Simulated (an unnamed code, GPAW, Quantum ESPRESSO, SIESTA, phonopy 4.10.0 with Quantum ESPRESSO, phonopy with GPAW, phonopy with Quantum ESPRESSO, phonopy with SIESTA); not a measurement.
**K3Sc (Pm-3m): frozen phonons in the unit cell**

Aim: the zone-centre modes of K3Sc (Pm-3m) from the forces on displaced atoms, in more than one program.

Program: Quantum ESPRESSO 7.5. Level of theory: DFT LDA, scalar-relativistic, plane waves, JTH PAW pseudopotentials (first level). Results are calculated unless marked as measured.

The structure was built from a prototype and need not be the compound's stable phase.

**1. Set-up**

Symmetry: Pm-3m, No. 221, cubic system. Conventional cell: a = 6.139 Å, b = 6.139 Å, c = 6.139 Å, α = 90.00°, β = 90.00°, γ = 90.00°. Nearest to Sc lie 12 K at 4.34 Å. Nearest to K lie 8 K at 4.34 Å and 4 Sc at 4.34 Å. Farther neighbours are not listed.

Coordinates:

```cif
data_structure
_symmetry_space_group_name_H-M 'P 1'
_symmetry_Int_Tables_number 1
_cell_length_a 6.1390
_cell_length_b 6.1390
_cell_length_c 6.1390
_cell_angle_alpha 90.000
_cell_angle_beta 90.000
_cell_angle_gamma 90.000
_cell_volume 231.36
loop_
_atom_site_label
_atom_site_type_symbol
_atom_site_fract_x
_atom_site_fract_y
_atom_site_fract_z
_atom_site_occupancy
Sc1 Sc 0.00000 0.00000 0.00000 1
K2 K 0.00000 0.50000 0.50000 1
K3 K 0.50000 0.00000 0.50000 1
K4 K 0.50000 0.50000 0.00000 1
```

**2. A probe with smearing**

A cheap run with smearing and empty bands tells whether the crystal has a gap, which sets the smearing width and the k meshes later on.

This step: DFT LDA, scalar-relativistic, plane waves, PAW; PAW set soft_1 (unnamed code).

File input.yaml:

```yaml
crystal:
  lattice:
    - [6.13897821, 0.0, 0.0]
    - [0.0, 6.13897821, 0.0]
    - [0.0, 0.0, 6.13897821]
  atoms:
    - { symbol: Sc, position: [0.0, 0.0, 0.0] }
    - { symbol: K, position: [0.0, 0.5, 0.5] }
    - { symbol: K, position: [0.5, 0.0, 0.5] }
    - { symbol: K, position: [0.5, 0.5, 0.0] }
kpoints:
  mp_grid: { grid: [4, 4, 4] }
hamiltonian:
  xc: lda
  pseudopotentials: { kind: paw, paw: { folder: soft_1 }, xc_functional: pbe }
scf:
  occupations: { method: gaussian, width: 0.1 }
output:
  forces: true
  stress: true
  eigenvalues: true
```

Run with:

```sh
$ dft run input.yaml --threads 4 --pin off --max-ram 9216MiB --backend cpu --events-out ev --progress --plain --runs-dir out
```

Numbers of over 12 decimals in the logs are rounded to 6 here.

What it wrote:

```text
band count auto-derived: 24, from the close of a first SCF at 23 (N_el = 38.0; filled up to band 19; 23 by the electrons, moments and atoms)
Engine: dft, aarch64-unknown-linux-gnu
Pseudopotentials: kind: paw
Pseudopotential: Sc, paw, valence charge 11, recommended cutoff 420 eV (normal), soft_1/Sc.paw
Pseudopotential: K, paw, valence charge 9, recommended cutoff 420 eV (normal), soft_1/K.paw
Functional definition: SPW92
  exchange = slater_x
  correlation = pw_c
Crystal: 4 atoms, lattice volume = 231.360 Å³
Basis set: ecut = 420 eV, 4553 PW (Γ)
Bands: 23, of which v1, the nominal top of the filled ones, is band 19 counted from 1 (18 counted from 0)
Symmetry: 48 space group operations
Space group: Pm-3m (ITA 221), of the structure as read, at distance tolerance 6.1e-5 Å
k-points: 10 of 64
Non-local potential: Sc, projectors of the file, l = 0: 3, l = 1: 2, l = 2: 3, l = 3: 1
[...]
Σ components = -6575.010325   (vs F -6575.010325, Δ=0.00e0)
--- Forces (eV/Å), atoms counted from 1 ---
  atom   1  Sc     0.00000000    -0.00000000     0.00000000
  atom   2  K      0.00000000    -0.00000000     0.00000000
  atom   3  K     -0.00000000    -0.00000000     0.00000000
  atom   4  K      0.00000000    -0.00000000    -0.00000000
  max |Σ_I F_I| component: 3.37e-29 eV/Å
--- Stress (GPa, compression-positive) ---
       -1.187453      -0.000000       0.000000
        0.000000      -1.187453       0.000000
        0.000000       0.000000      -1.187453
  P = ⅓ Tr σ = -1.1875 GPa (-11.875 kbar)
--- Band table (eV; the first three rows and the last of 10) ---
  k-point 0: bands = [... 15 lower, -12.5899, -0.3553, 2.3036, 2.3036, 2.6665, 2.6665, 2.6665, 2.9150, ... 1 higher]
  k-point 1: bands = [... 15 lower, -12.5939, -0.0870, 1.9593, 2.3788, 2.6518, 2.6518, 2.6865, 2.6997, ... 1 higher]
  k-point 2: bands = [... 15 lower, -12.5966, 0.4341, 1.1483, 2.4567, 2.6375, 2.6375, 2.7070, 2.8026, ... 1 higher]
  k-point 9: bands = [... 15 lower, -12.5716, 1.3355, 2.2048, 2.2048, 2.2048, 2.8566, 2.8566, 2.8634, ... 1 higher]
[key lines of the parts left out:]
SCF converged after 17 iterations (11 of them on 23 bands)
Free energy (F): -6575.010325 eV
Fermi energy:    2.407787 eV
```

The job ended after 5.1 s (4 threads of Arm Neoverse V1, shared host; peak memory 0.53 GiB).

Numbers from this step:

- pressure: -1.187 GPa
- volume per atom: 57.84 Å³
- gap on the k-mesh: 0 eV

No gap opens on this mesh, so smearing is kept; the start stands at -1.2 GPa.

**3. The level's own cell, Quantum ESPRESSO LDA**

A level has its own equilibrium cell, which is sought here; levels that aren't relaxed below take the first one's cell. Plane waves with JTH PAW potentials: the basis doesn't move with the atoms and converges with the cutoff.

This step: DFT LDA, scalar-relativistic, plane waves, JTH PAW pseudopotentials (Quantum ESPRESSO 7.5).

File relax.py:

```python
import os
import numpy as np
from ase.io import read, write
from ase.calculators.espresso import Espresso, EspressoProfile
from ase.constraints import FixSymmetry
from ase.optimize import BFGS
from ase.filters import FrechetCellFilter

def calculator(label):
    return Espresso(profile=EspressoProfile(command='mpirun -n 4 pw.x -nk 4', pseudo_dir=os.path.abspath('pseudo')), directory=label,
                    pseudopotentials={'Sc': 'Sc.upf', 'K': 'K.upf'}, kpts=(8, 8, 8),
                    input_data=dict(ecutwfc=54.0, ecutrho=270.0, occupations='smearing', smearing='fd', degauss=0.00735, conv_thr=1e-10,
                                    mixing_beta=0.7, electron_maxstep=200, tprnfor=True, tstress=True, disk_io='none'))

atoms = read('POSCAR')
atoms.set_constraint(FixSymmetry(atoms, symprec=1e-3))
atoms.calc = calculator('relax')
opt = BFGS(FrechetCellFilter(atoms), trajectory='relax.traj')
if not opt.run(fmax=0.002, steps=80):
    raise RuntimeError('relaxation not converged')
print('cell', atoms.cell.cellpar().round(4), 'volume per atom', round(atoms.get_volume() / len(atoms), 4))
```

File POSCAR:

```
Sc K 
 1.0000000000000000
     6.1389782100000003    0.0000000000000000    0.0000000000000000
     0.0000000000000000    6.1389782100000003    0.0000000000000000
     0.0000000000000000    0.0000000000000000    6.1389782100000003
 Sc  K  
   1   3
Direct
  0.0000000000000000  0.0000000000000000  0.0000000000000000
  0.0000000000000000  0.4999999999999999  0.4999999999999999
  0.4999999999999999  0.0000000000000000  0.4999999999999999
  0.4999999999999999  0.4999999999999999  0.0000000000000000
```

Run with:

```sh
$ python relax.py
```

What it wrote:

```text
[clock times left out]
Step          Energy          fmax
BFGS:    0    -6569.971174        0.399146
BFGS:    1    -6569.977881        0.392684
BFGS:    2    -6570.129803        0.106047
BFGS:    3    -6570.138424        0.023854
BFGS:    4    -6570.139022        0.000783
cell [ 5.7439  5.7439  5.7439 90.     90.     90.    ] volume per atom 47.3752
```

Relaxation path:

| step | energy less that of the first step (eV) | volume (Å³) |
| --- | --- | --- |
| 1 | 0.0000 | 231.36 |
| 2 | -0.0067 | 230.37 |
| 3 | -0.1586 | 198.28 |
| 4 | -0.1672 | 187.58 |
| 5 | -0.1678 | 189.50 |

| conventional cell, symmetrised | before | after | change |
| --- | --- | --- | --- |
| a (Å) | 6.139 | 5.744 | -6.4 % |
| b (Å) | 6.139 | 5.744 | -6.4 % |
| c (Å) | 6.139 | 5.744 | -6.4 % |
| volume (Å³/atom) | 57.84 | 47.38 | -18.1 % |

Final coordinates:

```xyz
4
Lattice="5.7439 0.0000 0.0000 0.0000 5.7439 0.0000 0.0000 0.0000 5.7439" Properties=species:S:1:pos:R:3 pbc="T T T"
Sc    0.0000    0.0000    0.0000
K     0.0000    2.8719    2.8719
K     2.8719    0.0000    2.8719
K     2.8719    2.8719    0.0000
```

Numbers from this step:

```yaml
volume_per_atom: 47.38 Å³
```

The cutoff is raised for this step, since the stress converges more slowly than the forces and a low one would shrink the cell.

**4. Forces on displaced atoms, Quantum ESPRESSO LDA (own cell)**

At the zone centre all cells move alike, so single atoms of the unit cell are moved, by 0.01 Å along the few directions that symmetry leaves unlike.

File forces.py:

```python
import os
import numpy as np
from ase.io import read, write
from ase.calculators.espresso import Espresso, EspressoProfile
from glob import glob

def calculator(label):
    return Espresso(profile=EspressoProfile(command='mpirun -n 4 pw.x -nk 4', pseudo_dir=os.path.abspath('pseudo')), directory=label,
                    pseudopotentials={'Sc': 'Sc.upf', 'K': 'K.upf'}, kpts=(8, 8, 8),
                    input_data=dict(ecutwfc=40.0, ecutrho=200.0, occupations='smearing', smearing='fd', degauss=0.00735, conv_thr=1e-10,
                                    mixing_beta=0.7, electron_maxstep=200, tprnfor=True, tstress=False, disk_io='none'))

forces = []
for name in sorted(glob('POSCAR-*')):
    atoms = read(name, format='vasp')
    atoms.calc = calculator(name.replace('POSCAR', 'disp'))
    forces.append(atoms.get_forces())
    print(name, 'energy', round(atoms.get_potential_energy(), 6), 'eV  largest force', round(float(abs(forces[-1]).max()), 5), 'eV/A', flush=True)
np.save('forces.npy', np.array(forces))
```

File POSCAR:

```
Sc K 
 1.0000000000000000
     5.7438577999999989    0.0000000000000000    0.0000000000000000
     0.0000000000000000    5.7438577999999989    0.0000000000000000
     0.0000000000000000    0.0000000000000000    5.7438577999999989
 Sc  K  
   1   3
Direct
  0.0000000000000000  0.0000000000000000  0.0000000000000000
  0.0000000000000000  0.5000000000000000  0.5000000000000000
  0.5000000000000000  0.0000000000000000  0.5000000000000000
  0.5000000000000000  0.5000000000000000  0.0000000000000000
```

File displace.py:

```python
import phonopy
from phonopy.interface.calculator import read_crystal_structure, write_supercells_with_displacements

cell, info = read_crystal_structure('POSCAR', interface_mode='vasp')
ph = phonopy.Phonopy(cell, supercell_matrix=[1, 1, 1], primitive_matrix='P')
ph.generate_displacements(distance=0.01)
write_supercells_with_displacements('vasp', ph.supercell, ph.supercells_with_displacements)
ph.save('phonopy_disp.yaml')
print(len(ph.supercells_with_displacements), 'displaced supercells of', len(ph.supercell), 'atoms')
```

Run with:

```sh
$ python displace.py
$ python forces.py
```

What it wrote:

```text
POSCAR-001 energy -6570.129269 eV  largest force 0.01116 eV/A
POSCAR-002 energy -6570.129275 eV  largest force 0.00738 eV/A
```

The largest force components lie between 0.0074 and 0.011 eV/Å. The forces are taken at 40 Ry, well under the cutoff of the relaxation, so they carry a larger basis error.

**5. Force constants by phonopy, Quantum ESPRESSO LDA (own cell)**

Forces over shifts give the constants, symmetry fills in the rest, and the drift of the forces is removed so that the acoustic modes vanish at Γ.

File phonons.py:

```python
import numpy as np
import phonopy

ph = phonopy.load('phonopy_disp.yaml', produce_fc=False, is_nac=False)
f = np.load('forces.npy')
ph.forces = f - f.mean(axis=1, keepdims=True)
ph.produce_force_constants()
ph.symmetrize_force_constants()
ph.run_qpoints([[0, 0, 0]])
print('THz', np.round(ph.qpoints.frequencies[0], 3))
ph.set_irreps([0, 0, 0], degeneracy_tolerance=0.05)
ph.show_irreps()
```

Run with:

```sh
$ python phonons.py
```

What it wrote:

```text
THz [-0.    -0.    -0.     2.31   2.31   2.31   2.53   2.53   2.53   3.581
  3.581  3.581]

-------------------------------
  Irreducible representations
-------------------------------
q-point: [0. 0. 0.]
Point group: m-3m
Point group at q-point: m-3m

Original rotation matrices:

     1         2         3         4         5         6
 --------  --------  --------  --------  --------  --------
  1  0  0  -1  0  0   0 -1  0   0  1  0  -1  0  0   1  0  0
  0  1  0   0 -1  0   1  0  0  -1  0  0   0 -1  0   0  1  0
  0  0  1   0  0 -1   0  0  1   0  0 -1   0  0  1   0  0 -1

     7         8         9        10        11        12
 --------  --------  --------  --------  --------  --------
  0  1  0   0 -1  0   1  0  0  -1  0  0   0 -1  0   0  1  0
 -1  0  0   1  0  0   0 -1  0   0  1  0  -1  0  0   1  0  0
  0  0  1   0  0 -1   0  0 -1   0  0  1   0  0 -1   0  0  1

    13        14        15        16        17        18
 --------  --------  --------  --------  --------  --------
 -1  0  0   1  0  0   0  1  0   0 -1  0   0  0  1   0  0 -1
  0  1  0   0 -1  0   1  0  0  -1  0  0   1  0  0  -1  0  0
  0  0 -1   0  0  1   0  0 -1   0  0  1   0  1  0   0 -1  0

    19        20        21        22        23        24
 --------  --------  --------  --------  --------  --------
  0  0  1   0  0 -1   0  0  1   0  0 -1   0  0  1   0  0 -1
  0 -1  0   0  1  0  -1  0  0   1  0  0   0  1  0   0 -1  0
  1  0  0  -1  0  0   0 -1  0   0  1  0  -1  0  0   1  0  0

    25        26        27        28        29        30
 --------  --------  --------  --------  --------  --------
  0  0 -1   0  0  1   0  0 -1   0  0  1   0  0 -1   0  0  1
  1  0  0  -1  0  0   0 -1  0   0  1  0  -1  0  0   1  0  0
  0 -1  0   0  1  0  -1  0  0   1  0  0   0  1  0   0 -1  0

    31        32        33        34        35        36
 --------  --------  --------  --------  --------  --------
  0  0 -1   0  0  1   0  1  0   0 -1  0   1  0  0  -1  0  0
[...]
37        38        39        40        41        42
 --------  --------  --------  --------  --------  --------
[...]
43        44        45        46        47        48
 --------  --------  --------  --------  --------  --------
[...]
Transformation matrix:

 1.000  0.000  0.000
 0.000  1.000  0.000
 0.000  0.000  1.000

Rotation matrices after transformation matrix:

     E         i        C4        S4       C4^2       sgh
 --------  --------  --------  --------  --------  --------
[...]
C4        S4       C4^2       sgh       C2        sgd
 --------  --------  --------  --------  --------  --------
[...]
C4^2       sgh       C2        sgd       C3        S6
 --------  --------  --------  --------  --------  --------
[...]
C2        sgd       C3        S6        C4        S4
 --------  --------  --------  --------  --------  --------
[...]
C3        S6        C2        sgd       C3        S6
 --------  --------  --------  --------  --------  --------
[...]
C4        S4        C3        S6        C4        S4
 --------  --------  --------  --------  --------  --------
[...]
0  1  0   0 -1  0   0  0  1   0  0 -1   0  0  1   0  0 -1
  1  0  0  -1  0  0   1  0  0  -1  0  0   0 -1  0   0  1  0

    C3        S6        C2        sgd       C3        S6
 --------  --------  --------  --------  --------  --------
  0 -1  0   0  1  0  -1  0  0   1  0  0   0 -1  0   0  1  0
  0  0  1   0  0 -1   0  0  1   0  0 -1   0  0 -1   0  0  1
 -1  0  0   1  0  0   0  1  0   0 -1  0   1  0  0  -1  0  0

    C2        sgd       C3        S6        C4        S4
 --------  --------  --------  --------  --------  --------
 -1  0  0   1  0  0   0  1  0   0 -1  0   1  0  0  -1  0  0
  0  0 -1   0  0  1   0  0 -1   0  0  1   0  0 -1   0  0  1
  0 -1  0   0  1  0  -1  0  0   1  0  0   0  1  0   0 -1  0

Character table:

  1 (  -0.000): T1u
    ( 3,   0.0) ( 3, 180.0) ( 1,   0.0) ( 1, 180.0) ( 1, 180.0) ( 1,   0.0)
    ( 1,   0.0) ( 1, 180.0) ( 1, 180.0) ( 1,   0.0) ( 1, 180.0) ( 1,   0.0)
    ( 1, 180.0) ( 1,   0.0) ( 1, 180.0) ( 1,   0.0) ( 0,   0.0) ( 0,   0.0)
    ( 1, 180.0) ( 1,   0.0) ( 0,   0.0) ( 0,   0.0) ( 1,   0.0) ( 1, 180.0)
    ( 0,   0.0) ( 0,   0.0) ( 1, 180.0) ( 1,   0.0) ( 0,   0.0) ( 0,   0.0)
    ( 1,   0.0) ( 1, 180.0) ( 0,   0.0) ( 0,   0.0) ( 1,   0.0) ( 1, 180.0)
    ( 0,   0.0) ( 0,   0.0) ( 1, 180.0) ( 1,   0.0) ( 0,   0.0) ( 0,   0.0)
    ( 1, 180.0) ( 1,   0.0) ( 0,   0.0) ( 0,   0.0) ( 1,   0.0) ( 1, 180.0)

  4 (   2.310): T2u
    ( 3,   0.0) ( 3, 180.0) ( 1, 180.0) ( 1,   0.0) ( 1, 180.0) ( 1,   0.0)
    ( 1, 180.0) ( 1,   0.0) ( 1, 180.0) ( 1,   0.0) ( 1,   0.0) ( 1, 180.0)
    ( 1, 180.0) ( 1,   0.0) ( 1,   0.0) ( 1, 180.0) ( 0,   0.0) ( 0,   0.0)
    ( 1,   0.0) ( 1, 180.0) ( 0,   0.0) ( 0,   0.0) ( 1, 180.0) ( 1,   0.0)
    ( 0,   0.0) ( 0,   0.0) ( 1,   0.0) ( 1, 180.0) ( 0,   0.0) ( 0,   0.0)
    ( 1, 180.0) ( 1,   0.0) ( 0,   0.0) ( 0,   0.0) ( 1, 180.0) ( 1,   0.0)
    ( 0,   0.0) ( 0,   0.0) ( 1,   0.0) ( 1, 180.0) ( 0,   0.0) ( 0,   0.0)
    ( 1,   0.0) ( 1, 180.0) ( 0,   0.0) ( 0,   0.0) ( 1, 180.0) ( 1,   0.0)

  7 (   2.530): T1u
[...]
10 (   3.581): T1u
    ( 3,   0.0) ( 3, 180.0) ( 1,   0.0) ( 1, 180.0) ( 1, 180.0) ( 1,   0.0)
    ( 1,   0.0) ( 1, 180.0) ( 1, 180.0) ( 1,   0.0) ( 1, 180.0) ( 1,   0.0)
    ( 1, 180.0) ( 1,   0.0) ( 1, 180.0) ( 1,   0.0) ( 0,   0.0) ( 0,   0.0)
    ( 1, 180.0) ( 1,   0.0) ( 0,   0.0) ( 0,   0.0) ( 1,   0.0) ( 1, 180.0)
    ( 0,   0.0) ( 0,   0.0) ( 1, 180.0) ( 1,   0.0) ( 0,   0.0) ( 0,   0.0)
    ( 1,   0.0) ( 1, 180.0) ( 0,   0.0) ( 0,   0.0) ( 1,   0.0) ( 1, 180.0)
    ( 0,   0.0) ( 0,   0.0) ( 1, 180.0) ( 1,   0.0) ( 0,   0.0) ( 0,   0.0)
    ( 1, 180.0) ( 1,   0.0) ( 0,   0.0) ( 0,   0.0) ( 1,   0.0) ( 1, 180.0)
```

Numbers from this step:

```
highest optical zone-centre mode (no LO-TO term) : 119.5 cm⁻¹
lowest optical zone-centre mode                  : 77.05 cm⁻¹
```

No LO-TO term; unit eigenvectors of the mass-weighted matrix. The modes at Γ (shares of kinetic energy by element, %):

| mode | frequency (cm⁻¹) | symmetry | Sc % | K % |
| --- | --- | --- | --- | --- |
| 1 | 0.0 | T1u | 28 | 72 |
| 2 | 0.0 | T1u | 28 | 72 |
| 3 | 0.0 | T1u | 28 | 72 |
| 4 | 77.0 | T2u | 0 | 100 |
| 5 | 77.0 | T2u | 0 | 100 |
| 6 | 77.0 | T2u | 0 | 100 |
| 7 | 84.4 | T1u | 50 | 50 |
| 8 | 84.4 | T1u | 50 | 50 |
| 9 | 84.4 | T1u | 50 | 50 |
| 10 | 119.5 | T1u | 22 | 78 |
| 11 | 119.5 | T1u | 22 | 78 |
| 12 | 119.5 | T1u | 22 | 78 |

Displacements in mode 5 (77.0 cm⁻¹), the largest set to 1:
```
Sc1  0.00  0.00  0.00
K2   0.00  0.00  1.00
K3   0.25  0.00 -1.00
K4  -0.25  0.00  0.00
```

Displacements in mode 8 (84.4 cm⁻¹), the largest set to 1:
```
Sc1  0.00 -0.93  0.48
K2   0.00  0.04 -0.02
K3   0.00  1.00 -0.02
K4   0.00  0.04 -0.52
```

The lowest optical mode at Γ lies at 77 cm⁻¹.

**6. The level's own cell, GPAW LDA**

A level has its own equilibrium cell, which is sought here; levels that aren't relaxed below take the first one's cell. Plane waves don't move with the atoms and converge with the cutoff; the PAW setups add fixed atomic parts.

This step: DFT LDA, scalar-relativistic, plane waves, GPAW PAW setups (GPAW 26.7.0).

File relax.py:

```python
import os
import numpy as np
from ase.io import read, write
from gpaw import GPAW, PW, FermiDirac
from ase.constraints import FixSymmetry
from ase.optimize import BFGS
from ase.filters import FrechetCellFilter

def calculator(label):
    return GPAW(mode=PW(650), xc='LDA', kpts={'size': (8, 8, 8), 'gamma': True}, occupations=FermiDirac(0.1),
                convergence={'forces': 1e-4, 'density': 1e-7}, maxiter=200, txt=label + '.txt')

atoms = read('POSCAR')
atoms.set_constraint(FixSymmetry(atoms, symprec=1e-3))
atoms.calc = calculator('relax')
opt = BFGS(FrechetCellFilter(atoms), trajectory='relax.traj')
if not opt.run(fmax=0.002, steps=80):
    raise RuntimeError('relaxation not converged')
print('cell', atoms.cell.cellpar().round(4), 'volume per atom', round(atoms.get_volume() / len(atoms), 4))
```

POSCAR is that of step 4.

Run with:

```sh
$ mpirun -n 4 gpaw python relax.py
```

What it wrote:

```text
[clock times left out]
Step          Energy          fmax
BFGS:    0       -6.872100        0.005102
BFGS:    1       -6.872101        0.004970
BFGS:    2       -6.872109        0.000013
cell [ 5.7398  5.7398  5.7398 90.     90.     90.    ] volume per atom 47.2749
cell [ 5.7398  5.7398  5.7398 90.     90.     90.    ] volume per atom 47.2749
cell [ 5.7398  5.7398  5.7398 90.     90.     90.    ] volume per atom 47.2749
cell [ 5.7398  5.7398  5.7398 90.     90.     90.    ] volume per atom 47.2749
```

Little changed from the start: no atom moved by 0.005 Å and no cell edge by 0.1 %.

Numbers from this step:

```yaml
volume_per_atom: 47.27 Å³
```

Its volume is 0.2 % below that of the first level. The cutoff is raised for this step, since the stress converges more slowly than the forces and a low one would shrink the cell.

**7. Displaced cells, GPAW LDA (own cell)**

File forces.py:

```python
import os
import numpy as np
from ase.io import read, write
from gpaw import GPAW, PW, FermiDirac
from glob import glob
from ase.parallel import parprint, world

def calculator(label):
    return GPAW(mode=PW(600), xc='LDA', kpts={'size': (8, 8, 8), 'gamma': True}, occupations=FermiDirac(0.1),
                convergence={'forces': 1e-4, 'density': 1e-7}, maxiter=200, txt=label + '.txt')

forces = []
for name in sorted(glob('POSCAR-*')):
    atoms = read(name, format='vasp')
    atoms.calc = calculator(name.replace('POSCAR', 'disp'))
    forces.append(atoms.get_forces())
    parprint(name, 'energy', round(atoms.get_potential_energy(), 6), 'eV  largest force', round(float(abs(forces[-1]).max()), 5), 'eV/A', flush=True)
if world.rank == 0:
    np.save('forces.npy', np.array(forces))
```

File POSCAR:

```
Sc K 
 1.0000000000000000
     5.7398015999999981    0.0000000000000000    0.0000000000000000
     0.0000000000000000    5.7398015999999981    0.0000000000000000
     0.0000000000000000    0.0000000000000000    5.7398015999999981
 Sc  K  
   1   3
Direct
  0.0000000000000000  0.0000000000000000  0.0000000000000000
  0.0000000000000000  0.5000000000000000  0.5000000000000000
  0.5000000000000000  0.0000000000000000  0.5000000000000000
  0.5000000000000000  0.5000000000000000  0.0000000000000000
```

displace.py is that of step 4.

Run with:

```sh
$ python displace.py
$ mpirun -n 4 gpaw python forces.py
```

What it wrote:

```text
POSCAR-001 energy -6.742644 eV  largest force 0.01122 eV/A
POSCAR-002 energy -6.742651 eV  largest force 0.00739 eV/A
```

Numbers from this step:

```
net force left over, by displaced cell : 0, 0 eV/Å
```

The largest force components lie between 0.0074 and 0.011 eV/Å.

[end of part 1 of 3]

[Host names and launcher messages were left out of these logs when they were recorded.]

[Logs are printed without paths, hosts, clocks, repeated set-up lines and the standing remarks that a program may print on its own settings, such as how far it seeks lower states.]

[Hosts, paths, dates, database ids (printed as entryN), source tags and the programs' standing remarks are cut or masked in the printed files.]
